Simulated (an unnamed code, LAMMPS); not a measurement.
# Molecular dynamics of glassy 96B2O3-4CaO (mol %) (117 atoms), part 3 of 3

Aim: follow glassy 96B2O3-4CaO (mol %) (117 atoms) for a short time with forces from DFT, then look at structure and electrons in the last frame.

unnamed code; Kohn-Sham DFT, PBE, PAW (set soft_2), plane waves.

The cell: 46 B, 1 Ca and 70 O. The quench rate of 10 K/ps far exceeds what a furnace or splat quench reaches. The network of bonds at the start is that of the classical potential that made the cell. Sampling is at Γ alone, for a cell whose shortest periodic width is 11 Å.

So far, density (g/cm³): step 5 (local order late in the run) 2.01.

### 6. Single point at the last frame

The last frame is solved once more, with the analyses that the dynamics left out.

input.yaml

```yaml
crystal:
  lattice:
    - [11.11222, 0.0, 0.0]
    - [0.0, 11.11222, 0.0]
    - [0.0, 0.0, 11.11222]
  atoms:
    - { symbol: B, position: [0.87008, 0.91991, 0.80033] }
    - { symbol: B, position: [0.73484, 0.29098, 0.37959] }
    - { symbol: B, position: [0.064, 0.62592, 0.00481] }
    - { symbol: B, position: [0.40888, 0.7755, 0.35499] }
    - { symbol: B, position: [0.10885, 0.31578, 0.2737] }
    - { symbol: B, position: [0.58117, 0.56401, 0.13643] }
    - { symbol: B, position: [0.45612, 0.21699, 0.90427] }
    - { symbol: B, position: [0.21315, 0.69469, 0.44224] }
    - { symbol: B, position: [0.45606, 0.44397, 0.88223] }
    - { symbol: B, position: [0.34186, 0.73686, 0.02142] }
    - { symbol: B, position: [0.229, 0.2524, 0.92151] }
    - { symbol: B, position: [0.58817, 0.32897, 0.12311] }
    - { symbol: B, position: [0.16646, 0.95058, 0.40105] }
    - { symbol: B, position: [0.17958, 0.90416, 0.6483] }
    - { symbol: B, position: [0.46449, 0.12631, 0.19792] }
    - { symbol: B, position: [0.49085, 0.00361, 0.85427] }
    - { symbol: B, position: [0.76327, 0.20149, 0.81916] }
    - { symbol: B, position: [0.95246, 0.39776, 0.43251] }
    - { symbol: B, position: [0.8959, 0.01441, 0.17352] }
    - { symbol: B, position: [0.41445, 0.18491, 0.59974] }
    - { symbol: B, position: [0.52188, 0.38713, 0.39901] }
    - { symbol: B, position: [0.16111, 0.67681, 0.67231] }
    - { symbol: B, position: [0.23285, 0.57103, 0.14378] }
    - { symbol: B, position: [0.34186, 0.10361, 0.38894] }
    - { symbol: B, position: [0.07129, 0.86144, 0.92279] }
    - { symbol: B, position: [0.98757, 0.83455, 0.27733] }
    - { symbol: B, position: [0.99845, 0.25282, 0.59723] }
    - { symbol: B, position: [0.58646, 0.6282, 0.91581] }
    - { symbol: B, position: [0.89446, 0.1509, 0.98405] }
    - { symbol: B, position: [0.59539, 0.6632, 0.35829] }
    - { symbol: B, position: [0.75331, 0.6277, 0.51758] }
    - { symbol: B, position: [0.65059, 0.83767, 0.83072] }
    - { symbol: B, position: [0.03903, 0.29714, 0.05224] }
    - { symbol: B, position: [0.88786, 0.53279, 0.88612] }
    - { symbol: B, position: [0.29808, 0.59989, 0.84536] }
    - { symbol: B, position: [0.8045, 0.08482, 0.37962] }
    - { symbol: B, position: [0.42533, 0.90664, 0.16031] }
    - { symbol: B, position: [0.87192, 0.05052, 0.59107] }
    - { symbol: B, position: [0.63442, 0.23519, 0.66285] }
    - { symbol: B, position: [0.26199, 0.94959, 0.84395] }
    - { symbol: B, position: [0.31338, 0.38232, 0.27317] }
    - { symbol: B, position: [0.74434, 0.38166, 0.95695] }
    - { symbol: B, position: [0.21028, 0.23488, 0.69537] }
    - { symbol: B, position: [0.01214, 0.62241, 0.35592] }
    - { symbol: B, position: [0.63692, 0.42878, 0.55912] }
    - { symbol: B, position: [0.91545, 0.62711, 0.67434] }
    - { symbol: Ca, position: [0.15806, 0.46015, 0.54815] }
    - { symbol: O, position: [0.22855, 0.28869, 0.27706] }
    - { symbol: O, position: [0.58255, 0.6432, 0.04203] }
    - { symbol: O, position: [0.4123, 0.38533, 0.34424] }
    - { symbol: O, position: [0.9157, 0.89419, 0.19964] }
    - { symbol: O, position: [0.11779, 0.5801, 0.10582] }
    - { symbol: O, position: [0.84605, 0.33994, 0.36715] }
    - { symbol: O, position: [0.11727, 0.21716, 0.61258] }
    - { symbol: O, position: [0.17872, 0.91962, 0.93425] }
    - { symbol: O, position: [0.08876, 0.8893, 0.33323] }
    - { symbol: O, position: [0.77314, 0.85804, 0.85591] }
    - { symbol: O, position: [0.68938, 0.31517, 0.05556] }
    - { symbol: O, position: [0.86079, 0.56636, 0.76927] }
    - { symbol: O, position: [0.24773, 0.03583, 0.34876] }
    - { symbol: O, position: [0.22211, 0.59214, 0.74343] }
    - { symbol: O, position: [0.84562, 0.0896, 0.26187] }
    - { symbol: O, position: [0.83464, 0.68818, 0.59418] }
    - { symbol: O, position: [0.84842, 0.0087, 0.47207] }
    - { symbol: O, position: [0.33099, 0.485, 0.89286] }
    - { symbol: O, position: [0.94762, 0.52565, 0.38955] }
    - { symbol: O, position: [0.5303, 0.17603, 0.61972] }
    - { symbol: O, position: [0.97929, 0.9233, 0.86572] }
    - { symbol: O, position: [0.48862, 0.69733, 0.41007] }
    - { symbol: O, position: [0.90926, 0.1687, 0.59762] }
    - { symbol: O, position: [0.46716, 0.01759, 0.13453] }
    - { symbol: O, position: [0.05653, 0.75012, 0.98116] }
    - { symbol: O, position: [0.32931, 0.25607, 0.67112] }
    - { symbol: O, position: [0.95313, 0.71267, 0.29463] }
    - { symbol: O, position: [0.52057, 0.42127, 0.51624] }
    - { symbol: O, position: [0.60833, 0.72183, 0.83918] }
    - { symbol: O, position: [0.03863, 0.33694, 0.17047] }
    - { symbol: O, position: [0.92067, 0.06496, 0.06645] }
    [... 33 atom lines left out ...]
    - { symbol: O, position: [0.34504, 0.70735, 0.89874] }
    - { symbol: O, position: [0.1606, 0.28835, 0.01496] }
    - { symbol: O, position: [0.59042, 0.60293, 0.25104] }
    - { symbol: O, position: [0.50371, 0.3282, 0.86791] }
    - { symbol: O, position: [0.52975, 0.11493, 0.88543] }
    - { symbol: O, position: [0.23382, 0.67329, 0.56052] }
kpoints:
  mp_grid: { grid: [1, 1, 1] }
hamiltonian:
  xc: pbe
scf:
  occupations: { method: gaussian, width: 0.025 }
output:
  forces: true
  stress: true
  populations: intrinsic
  dos:
    method: { smearing: { sigma: 0.1 } }
    de: 0.1
    projected: { site_lists: { B: [B], Ca: [Ca], O: [O] } }
  eigenvalues: true
  write_density: true
  write_potential: true
  volumetric_format: npy
```

Launch:

```sh
$ dft run input.yaml --threads 4 --pin off --max-ram 8192MiB --backend cpu --events-out ev --progress --plain --runs-dir out
```

Numbers of over 12 decimals in the logs are rounded to 6 here.

What it wrote:

```text
[...]
Crystal: 117 atoms, lattice volume = 1372.153 Å³
Basis set: ecut = 420 eV, 26865 PW (Γ), exchange–correlation on 150×150×150 points (8 copies of the dense FFT grid, shifted against one another)
Bands: 401, of which v1, the nominal top of the filled ones, is band 284 counted from 1 (283 counted from 0)
Symmetry: 1 space group operations
[...]
k-points: 1
[...]
SCF iter   1: F=—  HF=-48800.146077 eV  |F-HF|=—  |Δ(HF+E_count)|=         —  Δρ=3.90e-3  dr2=1.63e-1  ethr=1.77e-3  ⟨swp⟩=8.0  Hψ=2121  notcnv=0  defer=41
[...]
SCF iter   9: F=-48800.165072 eV  HF=-48800.165072 eV  |F-HF|=3.41e-8  |Δ(HF+E_count)|=   1.38e-7  Δρ=1.72e-6  dr2=4.55e-8  ethr=1.76e-11  ⟨swp⟩=21.0  Hψ=3686  notcnv=0
SCF 1 converged in 9 iterations: F = -48800.165072 eV  dr2 = 4.55e-8
[...]
WARN: The input density's exchange-correlation potential varies sharply where the density is thin. Do not read a vacuum level from v_tot or v_xc, or from such a field of the output density. On a cell that repeats whose density bears no net charge and no dipole along the vacuum's axis use v_es (v_loc + v_h of the components); [...]
SCF converged after 9 iterations
Free energy (F): -48800.165072 eV
[...]
Internal energy: -48800.165072 eV  (E = F + TS)
E sigma→0 (E₀):  -48800.165072 eV
Fermi energy:    3.934379 eV
[...]
--- Forces (eV/Å), atoms counted from 1 ---
  atom   1  B     -0.20669234    -0.62296051     1.86543106
  atom   2  B      0.85881069    -0.40617413    -0.46269385
  atom   3  B     -1.25775975     1.84079464     0.16505791
  atom   4  B      0.61254168    -0.57336475    -0.66296503
  atom   5  B     -1.56874688     1.27817659    -1.38903185
  atom   6  B     -0.64126684    -0.81572437     0.55281202
  atom   7  B      0.68841666    -0.50173681    -0.86174060
  atom   8  B      0.58711840    -1.26162794     0.22179181
  atom   9  B     -1.84889711    -0.33433362    -0.48143806
  atom  10  B      0.12616239     1.05853752    -0.05434566
  atom  11  B     -0.29109395     0.25551182     0.11017705
  atom  12  B     -0.13397181    -1.07444055    -1.34861827
  atom  13  B      0.43695413     1.08427288     2.49609404
  atom  14  B     -0.41031776     0.65844133     0.03806261
[...]
atom 116  O     -0.46051164     3.08662677     0.31110092
  atom 117  O     -0.36958460    -0.23975528    -0.42214965
  max |Σ_I F_I| component: 1.86e-5 eV/Å
--- Stress (GPa, compression-positive) ---
        0.486046      -0.704516      -0.788282
       -0.704519       0.280278       0.749918
       -0.788278       0.749927      -1.171778
  P = ⅓ Tr σ = -0.1352 GPa (-1.352 kbar)
--- Band table (eV) ---
[...]
--- intrinsic populations: 117 sites ---
  site symbol       q [e]
     0      B      2.3594
     1      B      2.3935
     2      B      2.3562
[...]
116      O      6.5448
  spilling = 0.000000 (of n_electrons = 568.000000)
```

It took 18 s on 4 threads of Intel Xeon Platinum 8259CL at 2.50GHz (Skylake/Cascade Lake), shared host; peak memory 2 GiB; 68 s of CPU time.

The program notes that the exchange-correlation potential is rough where the density is thin.

Read from the output:

```yaml
free_energy: -48800.1651 eV
free_energy_per_atom: -417.0954 eV/atom
scf_cycles: 9
pressure: -0.1352 GPa
r_m_s_force_component: 1.007 eV/Å
longest_force: 3.588 eV/Å
fermi_energy: 3.934 eV
spacing_of_highest_filled_and_lowest_empty_level: 4.782 eV
```

Neighbours are counted within 1.83 Å (O-B), 2.83 Å (O-Ca), the cutoffs taken from the dynamics.

Length of the force by element and coordination:

| element | coordination | atoms | mean length of the force (eV/Å) | spread | least | most |
| --- | --- | --- | --- | --- | --- | --- |
| B | all | 46 | 1.66 | 0.775 | 0.403 | 3.59 |
| B | 3 | 44 | 1.59 | 0.716 | 0.403 | 3.45 |
| B | 4 | 2 | 3.15 | 0.438 | 2.71 | 3.59 |
| Ca | all | 1 | 0.450 | 0 | 0.450 | 0.450 |
| O | all | 70 | 1.54 | 0.715 | 0.410 | 3.49 |
| O | 2 | 64 | 1.51 | 0.668 | 0.410 | 3.14 |
| O | 3 | 6 | 1.89 | 1.04 | 0.610 | 3.49 |

Intrinsic-atomic-orbital charges by element and coordination:

| element | coordination | atoms | mean charge (e) | spread | least | most |
| --- | --- | --- | --- | --- | --- | --- |
| B | all | 46 | 0.643 | 0.0273 | 0.563 | 0.687 |
| B | 3 | 44 | 0.647 | 0.0218 | 0.594 | 0.687 |
| B | 4 | 2 | 0.563 | 5.0e-4 | 0.563 | 0.564 |
| Ca | all | 1 | 1.84 | 0 | 1.84 | 1.84 |
| O | all | 70 | -0.449 | 0.0401 | -0.604 | -0.385 |
| O | 2 | 64 | -0.439 | 0.0234 | -0.496 | -0.385 |
| O | 3 | 6 | -0.553 | 0.0332 | -0.604 | -0.499 |

Density of states as counts of states in windows of 1 eV (from the Fermi level), total and the larger projections:

| from (eV) | to (eV) | total | O p | B p |
| --- | --- | --- | --- | --- |
| -18 | -13 | 0.0 | 0.0 | 0.0 |
| -13 | -12 | 8.5 | 6.2 | 0.4 |
| -12 | -11 | 27.5 | 19.7 | 2.4 |
| -11 | -10 | 30.7 | 21.3 | 5.4 |
| -10 | -9 | 43.5 | 29.5 | 11.2 |
| -9 | -8 | 27.8 | 19.0 | 7.7 |
| -8 | -7 | 21.0 | 14.2 | 5.7 |
| -7 | -6 | 41.8 | 30.8 | 8.8 |
| -6 | -5 | 52.8 | 43.5 | 6.3 |
| -5 | -4 | 75.5 | 69.1 | 3.5 |
| -4 | -3 | 72.1 | 69.0 | 1.4 |
| -3 | -2 | 18.7 | 17.9 | 0.4 |
| -2 | 2 | 0.0 | 0.0 | 0.0 |
| 2 | 3 | 9.6 | 0.9 | 3.7 |
| 3 | 4 | 34.1 | 4.8 | 20.8 |
| 4 | 5 | 35.8 | 6.6 | 20.5 |

Between -26 and -18 eV lie 146 more states.

The levels nearest the highest filled one (over half full), pooled over k-points and spins:

| level less the highest filled one (eV) | occupation |
| --- | --- |
| -0.455 | 2 |
| -0.438 | 2 |
| -0.367 | 2 |
| -0.324 | 2 |
| -0.229 | 2 |
| 0 | 2 |
| 4.78 | 0 |
| 4.95 | 0 |
| 5.10 | 0 |
| 5.23 | 0 |
| 5.35 | 0 |
| 5.41 | 0 |

Valence density in the bc plane at fractional x = 0.158, with atoms of B and Ca and O within 0.2 Å of it. It is the smooth field of the valence electrons, not physical close to the nuclei.

Ten steps, logarithmic in the rise over the least value, from '0' (0.0 e/Å³) to '9' (6.8 e/Å³), each cell a mean:
```
2100013678631000011112222247885
3100013454320000000111112358996
2100024554210000000000011246775
1000136887410000011110001123333
2100137997410000133321123322222
3210135776310001345543357753233
4311134543200001345554579985444
3211245653100011234544578976444
2101357764212343222444445555443
3101357763225787522345422235775
4200135542136999732344321147997
4200012211126898632344321137998
3200000001113454323444321124676
3210000011222111246765421123454
4321000012322101368986421234544
4321001234432101258985211245654
2221001356542100135543101234432
1100001356542111111211000122211
0000001244432111122110000000000
0000000122221112345421000000000
0000000111111012577641000000000
0000001344321013578742100000000
0000013688741002456532111001110
1000014799852000123322222123442
```
Columns run along b (11.1 Å), rows up along c (11.1 Å). Atoms in or near the plane, at fractional coordinates: B at (0.95, 0.40), B at (0.68, 0.67), Ca at (0.46, 0.55), O at (0.93, 0.53), O at (0.25, 0.81), O at (0.62, 0.37), O at (0.80, 0.71), O at (0.29, 0.01).

Electrostatic potential energy in the bc plane at fractional x = 0.158, with atoms of B and Ca and O within 0.2 Å of it. With pseudopotentials it is smooth inside the atoms' cores, unlike the true potential.

Ten even steps from '0' (-43 eV) to '9' (9 eV), each cell a mean:
```
9999999733699999998889999985238
9999998778999999999999999983016
9999998778999999999999999986458
9999996225999999999999999999999
9999995003999999999999999999999
9999997447999999998888886589999
9999986568999999997643540037789
9999985468888888998500142132148
9999973368887767888621478750027
9999973379875201578877899985348
9999998899873000378988999995104
9999999999874100478988899995103
8999999999987656788876678998546
6899999999998888886555578997301
5899999999999999972016889997200
8999999998889999983138999997645
9999999875578999998889999998889
9999999874478999999999999999999
9999999987789999999999999999999
9999999999999999888899999999999
9999999999999999843699999999999
9999999999999999732599999999999
9999999732599999977899999999999
9999999500289999998889999999999
```
Columns run along b (11.1 Å; values clipped at the 3rd and 97th percentile), rows up along c (11.1 Å). Atoms in or near the plane, at fractional coordinates: B at (0.95, 0.40), B at (0.68, 0.67), Ca at (0.46, 0.55), O at (0.93, 0.53), O at (0.25, 0.81), O at (0.62, 0.37), O at (0.80, 0.71), O at (0.29, 0.01).

Mean intrinsic-atomic-orbital charges: B +0.64, Ca +1.84, O -0.45 e. The largest share in the top eV of filled states is O p (97 % of the projected weight), and in the lowest eV of empty states B p (69 % of the projected weight).

A closer look about B18, which bears the longest force: 13 atoms, nearest first, numbered in the order of the input, with positions taken from that point.

| atom | x | y | z | distance (Å) | bonds | intrinsic-atomic-orbital charge (e) | Fx | Fy | Fz (eV/Å) |
| --- | --- | --- | --- | --- | --- | --- | --- | --- | --- |
| B18 | 0.00 | 0.00 | 0.00 | 0.00 | 4 | 0.56 | -2.02 | -0.98 | -2.80 |
| O106 | 1.20 | -0.63 | -0.55 | 1.46 | 3 | -0.55 | 0.96 | 0.21 | 0.67 |
| O66 | -0.05 | 1.42 | -0.48 | 1.50 | 2 | -0.45 | -0.02 | -0.66 | 1.59 |
| O86 | 0.15 | -0.37 | 1.46 | 1.52 | 3 | -0.58 | 0.12 | 2.90 | -0.68 |
| O53 | -1.18 | -0.64 | -0.73 | 1.53 | 2 | -0.47 | -0.19 | -0.05 | 1.55 |
| B27 | 0.51 | -1.61 | 1.83 | 2.49 | 3 | 0.63 | -0.59 | -2.31 | -0.26 |
| B5 | 1.74 | -0.91 | -1.76 | 2.64 | 3 | 0.66 | -1.57 | 1.28 | -1.39 |
| Ca47 | 2.28 | 0.69 | 1.29 | 2.71 | 6 | 1.84 | -0.15 | 0.41 | 0.09 |
| B44 | 0.66 | 2.50 | -0.85 | 2.72 | 3 | 0.62 | 0.43 | -0.75 | -0.20 |
| B2 | -2.42 | -1.19 | -0.59 | 2.76 | 3 | 0.61 | 0.86 | -0.41 | -0.46 |
| O99 | -2.51 | 1.21 | 1.27 | 3.06 | 2 | -0.43 | 0.45 | 2.75 | -0.82 |
| O77 | 0.96 | -0.68 | -2.91 | 3.14 | 2 | -0.44 | -1.02 | -1.04 | 0.47 |
| O70 | -0.48 | -2.55 | 1.83 | 3.17 | 2 | -0.43 | 0.48 | -0.59 | 0.40 |

The column of bonds counts only the pairs O-B within 1.83 Å, O-Ca within 2.83 Å; other neighbours, such as metal atoms beside each other in a compound, aren't counted, and periodic images can show an atom twice.

### 7. Outcome

| Property | Result |
| --- | --- |
| mean temperature, second half | 570.4 K |
| temperature swing, second half | 45.78 K |
| slope of the conserved energy against time, by least squares | -0.0442 meV/atom/ps |
| free energy per atom | -417.0954 eV/atom |
| pressure | -0.1352 GPa |
| r.m.s. force component | 1.007 eV/Å |
| gap (highest filled to lowest empty level) | 4.782 eV |
| wall time of the 3 DFT runs | 31 min |

**Reading.** Over the second half of 264 fs the temperature averages 570 K with swings of 46 K r.m.s. The conserved energy stays within 0.13 meV/atom, peak to peak. The mean temperature of 570 K lies well off the 400 K of the input: without a thermostat, the energy that the start releases heats the cell. The count of bonds goes from 148 in the first frame to 146 in the last, by one set of cutoffs: 4 pairs passed out of them and 2 came within. The run spans 0.26 ps, too short for its means to be equilibrium values. Counting bonds as in the table, 96 % of B atoms have 3, all Ca atoms have 6 and 91 % of O atoms have 2 bonded neighbours. 100 % of the oxygens bridge two formers (B) and 0 % are non-bridging.

The highest filled and lowest empty levels differ by 4.78 eV (at Γ alone); a semilocal functional tends to put such gaps too low. In a disordered cell it changes from sample to sample, and tail or defect levels can set it.

Caveats: The network of bonds at the start is that of the classical potential that made the cell; in DFT 4 of its 148 bonded pairs passed out of the cutoffs and 2 came within them. The pressure of a single frame lacks the kinetic term, about 0.67 GPa here.

[Logs are printed without paths, hosts, clocks, repeated set-up lines and the standing remarks that a program may print on its own settings, such as how far it seeks lower states.]

[Hosts, paths, dates, database ids (printed as entryN), source tags and the programs' standing remarks are cut or masked in the printed files.]
